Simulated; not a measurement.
# SiC/Be2C/TaN: a contact from a semiconductor to a metal, part 5 of 5

Is SiC/Be2C/TaN a contact for electrons or for holes? The semiconductor is SiC zinc blende(111), undoped, with its far face capped by hydrogen, and the metal is TaN rock salt(111), with Be2C fluorite(111) between them (whole trilayers). After relaxation the nearest pair at the metal is Ta–Be at 2.67 Å, at a slant. The common net has a side of 3.097 Å, which strains the semiconductor by +0.0 %, the layer between by +1.1 % and the metal by -0.9 %, against typed lattice constants near PBE's. The first steps treat the bulk crystals alone.

PBE DFT, plane waves, PAW files (the session's first sound run).

So far. Step 7 (T(E) from the semiconductor into the metal, atomic …): The semiconductor's channels close between -1.00 and +0.45 eV. In the worse lead the potential repeats within 25.8 meV, which the program flags as too much for a lead, so the metal lead, which has this step, is on the short side. At one or more of this run's solves the program warned of density in the dipole ramp over its bound, where dipole, forces and levels can be off.

## (9) The same cell, other settings

This step: PBE DFT, plane waves, PAW files; ballistic transmission by layer matching between semi-infinite leads; changed: output.transmission.kmesh = [14, 14].

System of this step: SiC/Be2C/TaN. The cell holds 35 atoms: 9 C, 7 Si, 4 Be, 7 Ta, 7 N and 1 H. Cell: a = 3.097 Å, b = 3.097 Å, c = 55.551 Å, α = 90.0°, β = 90.0°, γ = 120.0°. Regions: left electrode, 14 atoms (7 C and 7 Si); barrier, 6 atoms (4 Be and 2 C); right electrode, 14 atoms (7 Ta and 7 N). Vacuum lies along c.

It is meant to test whether the mesh across the current is converged. Where the input is shown as a difference, that is against the step before, not the twin.

File input.yaml:

```yaml
crystal:
  lattice:
    - [3.097, 0.0, 0.0]
    - [-1.5485, 2.6820806755, 0.0]
    - [0.0, 0.0, 55.550612642]
  atoms:
    - { symbol: C, position: [0.66666667, 0.33333333, 0.1458129733] }
    - { symbol: Si, position: [0.0, 0.0, 0.1571919538] }
    - { symbol: C, position: [0.0, 0.0, 0.1913331271] }
    - { symbol: Si, position: [0.33333333, 0.66666667, 0.2027121076] }
    - { symbol: C, position: [0.33333333, 0.66666667, 0.2368532809] }
    - { symbol: Si, position: [0.66666667, 0.33333333, 0.2482322614] }
    - { symbol: C, position: [0.66666667, 0.33333333, 0.2823734347] }
    - { symbol: Si, position: [0.0, 0.0, 0.2937524152] }
    - { symbol: C, position: [0.0, 0.0, 0.3278935885] }
    - { symbol: Si, position: [0.33333333, 0.66666667, 0.339272569] }
    - { symbol: C, position: [0.33333333, 0.66666667, 0.3734137423] }
    - { symbol: Si, position: [0.66666667, 0.33333333, 0.3847927228] }
    - { symbol: C, position: [0.66666667, 0.33333333, 0.4190618813] }
    - { symbol: Si, position: [0.0, 0.0, 0.4301084176] }
    - { symbol: Be, position: [0.33333333, 0.66666667, 0.4720255359] }
    - { symbol: C, position: [0.66666667, 0.33333333, 0.4828140091] }
    - { symbol: Be, position: [0.0, 0.0, 0.4925792711] }
    - { symbol: Be, position: [0.66666667, 0.33333333, 0.5163282229] }
    - { symbol: C, position: [0.0, 0.0, 0.527434525] }
    - { symbol: Be, position: [0.33333333, 0.66666667, 0.5378799954] }
    - { symbol: Ta, position: [0.66666667, 0.33333333, 0.5734997125] }
    - { symbol: "N", position: [0.0, 0.0, 0.596056061] }
    - { symbol: Ta, position: [0.33333333, 0.66666667, 0.6187629246] }
    - { symbol: "N", position: [0.66666667, 0.33333333, 0.6419652758] }
    - { symbol: Ta, position: [0.0, 0.0, 0.6651676271] }
    - { symbol: "N", position: [0.33333333, 0.66666667, 0.6883699784] }
    - { symbol: Ta, position: [0.66666667, 0.33333333, 0.7115723296] }
    - { symbol: "N", position: [0.0, 0.0, 0.7347746809] }
    - { symbol: Ta, position: [0.33333333, 0.66666667, 0.7579770322] }
    - { symbol: "N", position: [0.66666667, 0.33333333, 0.7811793834] }
    - { symbol: Ta, position: [0.0, 0.0, 0.8043817347] }
    - { symbol: "N", position: [0.33333333, 0.66666667, 0.8275840859] }
    - { symbol: Ta, position: [0.66666667, 0.33333333, 0.8507864372] }
    - { symbol: "N", position: [0.0, 0.0, 0.8739887885] }
    - { symbol: H, position: [0.66666667, 0.33333333, 0.1260112115] }
kpoints:
  mp_grid: { grid: [12, 12, 1] }
scf:
  occupations: { method: fermi_dirac, width: 0.1 }
  max_iter: 150
hamiltonian:
  xc: pbe
efield:
  axis: 3
  dipole_correction: true
output:
  transmission:
    kmesh: [14, 14]
    e_range: [-2.5, 2.5]
    de: 0.05
    leads: [[5, 7], [27, 29]]
  dos: { projected: true, e_range: [-6, 5], de: 0.05 }
  write_potential: true
  write_density: true
  volumetric_format: npy
```

Command:

```bash
$ dft run input.yaml --threads 4 --pin off --max-ram 16384MiB --backend cpu --events-out ev --progress --plain --runs-dir out
```

Numbers of over 12 decimals in the logs are rounded to 6 here.

The program printed:

```text
[...]
Crystal: 35 atoms, lattice volume = 461.426 Å³
Basis set: ecut = 420 eV, 8957 PW (Γ)
Bands: 135, of which v1, the nominal top of the filled ones, is band 100 counted from 1 (99 counted from 0)
Symmetry: 6 space group operations
[...]
k-points: 19 of 144 (time reversal used)
[...]
SCF iter   1: F=—  HF=-79321.536308 eV  |F-HF|=—  |Δ(HF+E_count)|=         —  Δρ=7.99e-3  dr2=1.48e1  ethr=1.77e-3  p=-0.200 e·Å  D=-7.85e-2 V/Å  ΔV_dip=4.36 eV  dr2_dipole=1.87e0  V_vac-E_F(+/−)=6.63/2.25 eV  ⟨swp⟩=9.4  Hψ=14545  notcnv=0  defer=71
[...]
SCF iter  19: F=-79321.329290 eV  HF=-79321.329290 eV  |F-HF|=7.08e-8  |Δ(HF+E_count)|=   2.78e-8  Δρ=1.87e-6  dr2=5.91e-8  ethr=5.03e-11  p=-0.191 e·Å  D=-7.50e-2 V/Å  ΔV_dip=4.17 eV  dr2_dipole=2.70e-8  V_vac-E_F(+/−)=7.39/3.22 eV  ⟨swp⟩=19.2  Hψ=10126  notcnv=0
[...]
SCF 1 converged in 19 iterations: F = -79321.329290 eV  dr2 = 5.91e-8
[...]
transmission: 116 of 1152 steps passed
transmission: 232 of 1152 steps passed
[...]
transmission: 1152 of 1152 steps passed
[...]
SCF converged after 19 iterations
Free energy (F): -79321.329290 eV
[...]
Internal energy: -79321.087699 eV  (E = F + TS)
E sigma→0 (E₀):  -79321.208495 eV
Entropy (-TS):   -0.241591 eV (-6.903 meV/atom)
Fermi energy:    9.695763 eV
Dipole field:    D = -0.075128 V/Å  (p = -0.191577 e·Å, saw-weighted, corrected)
Work function:   Φ+ = 7.3913 eV   Φ− = 3.2178 eV
[...]
--- Band table (eV; the first three rows and the last of 19) ---
  k-point 0: bands = [... 96 lower, 8.7618, 9.0138, 9.0138, 9.1902, 9.1902, 9.2153, 9.6087, 9.7717, ... 31 higher]
  k-point 1: bands = [... 96 lower, 8.6887, 8.8511, 8.9595, 9.0328, 9.2806, 9.4331, 9.5983, 9.8344, ... 31 higher]
  k-point 2: bands = [... 96 lower, 8.6736, 8.7848, 9.1016, 9.3236, 9.4935, 9.7112, 9.9134, 10.1312, ... 31 higher]
  k-point 18: bands = [... 96 lower, 9.3061, 9.4768, 9.6549, 9.6984, 10.1424, 10.2172, 10.3125, 10.7153, ... 31 higher]
--- Transmission ---
  basis      : 73 plane waves across, 48 finite elements along
  points     : 24, standing for a mesh of 14 x 14
[...]
channels       : 0.000000e0 a spin
[...]
slowest decay  : 0.1602 /Å at (0.5000, 0.0000)
[...]
channels       : 1.775510e0 a spin
[...]
slowest decay  : 0.0073 /Å at (0.2857, 0.1429)
  junction   : crystal 0 to crystal 1, 16.95 to 39.40 Å
    transmission   : 0.000000e0 a spin
[...]
```

Wall time 2.2 min (4 threads of Arm Neoverse V2, shared host); peak memory 2.4 GiB.

This number moved little. The mean transmission between -2.50 and +2.50 eV is 0.0512 against 0.0508 in the twin: no change within 1 %.

The two runs compared:

```tsv
quantity	this run	sound run	difference
channels of the upper lead	1.7755	1.7778	-0.00227
```

## (10) Summary of results

```
valence edge of the semiconductor lead against the Fermi level, 6 planes     : -1.00 eV
conduction edge of the semiconductor lead against the Fermi level, 6 planes  : +0.40 eV
valence edge of the semiconductor lead against the Fermi level, 9 planes     : -1.00 eV
conduction edge of the semiconductor lead against the Fermi level, 9 planes  : +0.45 eV
valence edge of the semiconductor lead against the Fermi level, 12 planes    : -1.00 eV
conduction edge of the semiconductor lead against the Fermi level, 12 planes : +0.45 eV
```

What this shows: The metal's Fermi level lies in the gap of the semiconductor, 0.40 eV under the first conduction channel and 1.00 eV over the last valence one, as read in the lead, away from the contact; bands can bend on the way there. The edges are read from the typed mesh and energy grid, to 0.05 eV at best. Adding 6 atomic planes to the layer under the metal moves the conduction edge by +0.05 eV, about one grid step or less. The semiconductor is undoped and only a few nanometres thick, with its far face capped by hydrogen. A semilocal functional narrows gaps, and the two barriers add up to the gap, so their sum is too small. No spin-orbit coupling, phonons, disorder or image charges enter; the interfaces are ordered, one cell wide and lattice-matched by strain. Semilocal gaps are too small, which can bring a band edge of the barrier nearer to the Fermi level than it is.

[Logs are printed without paths, hosts, clocks, repeated set-up lines and the standing remarks that a program may print on its own settings, such as how far it seeks lower states.]

[Hosts, paths, dates, database ids (printed as entryN), source tags and the programs' standing remarks are cut or masked in the printed files.]
